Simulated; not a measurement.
System: armchair germanene nanoribbon (N = 7, H edges).

The structure is that after relaxation.

The cell holds 18 atoms: 14 Ge and 4 H. Cell: a = 21.878 Å, b = 7.670 Å, c = 7.421 Å, α = 90.0°, β = 90.0°, γ = 90.0°. Vacuum lies along a and b. The structure's axis is c.

```xyz
18
Lattice="21.8780 0.0000 0.0000 0.0000 7.6700 0.0000 0.0000 0.0000 7.4208" Properties=species:S:1:pos:R:3
Ge    5.0858    4.1739    0.0928
Ge    8.9483    4.1545    7.4347
Ge   12.9297    4.1545    7.4347
Ge   16.7922    4.1739    0.0928
Ge    5.0858    3.4961    2.3808
Ge    8.9483    3.5155    2.4598
Ge   12.9297    3.5155    2.4598
Ge   16.7922    3.4961    2.3808
H     3.7068    3.8726    3.0183
H    18.1712    3.8726    3.0183
Ge    6.9709    4.1815    3.7389
Ge   10.9390    4.1790    3.7381
Ge   14.9071    4.1815    3.7389
Ge    6.9709    3.4885    6.1555
Ge   10.9390    3.4910    6.1563
Ge   14.9071    3.4885    6.1555
H     3.7068    3.7974    6.8762
H    18.1712    3.7974    6.8762
```

Computed with an electronic-structure code: DFT PBE, plane waves, PAW; relaxation at a fixed period. Settings: stretch 1.06, cutoff 420 eV, 1×1×9 k-mesh, Fermi-Dirac occupations, smearing width 0.05 eV, PAW set soft 2. Values taken over the cell's volume include its vacuum.

**Question.** Predict the electronic bands.

The 200 valence electrons fill 100 bands exactly, which allows a gap. The path shows a direct gap of 0.38 eV (valence top at Γ, conduction bottom at Γ).

The electronic bands at the labelled points (eV, zero at the Fermi level; v1 is the highest filled band, c1 the lowest empty one):

```csv
point,v4,v3,v2,v1,c1,c2,c3,c4
Γ,-0.99,-0.87,-0.50,-0.19,0.19,0.32,0.53,0.63
halfway,-1.12,-1.05,-0.90,-0.69,0.65,0.89,0.96,1.11
Z,-1.51,-1.28,-1.24,-1.03,0.85,1.08,1.11,1.33
```

Cost of the run (relaxation of atoms and bands, PBE, Ge7H2, 18 atoms, k-mesh 1×1×9, cutoff 420 eV): 3 min of wall time on 4 threads of Arm Neoverse V1, shared host.

[Logs are printed without paths, hosts, clocks, repeated set-up lines and the standing remarks that a program may print on its own settings, such as how far it seeks lower states.]

[Hosts, paths, dates, database ids (printed as entryN), source tags and the programs' standing remarks are cut or masked in the printed files.]
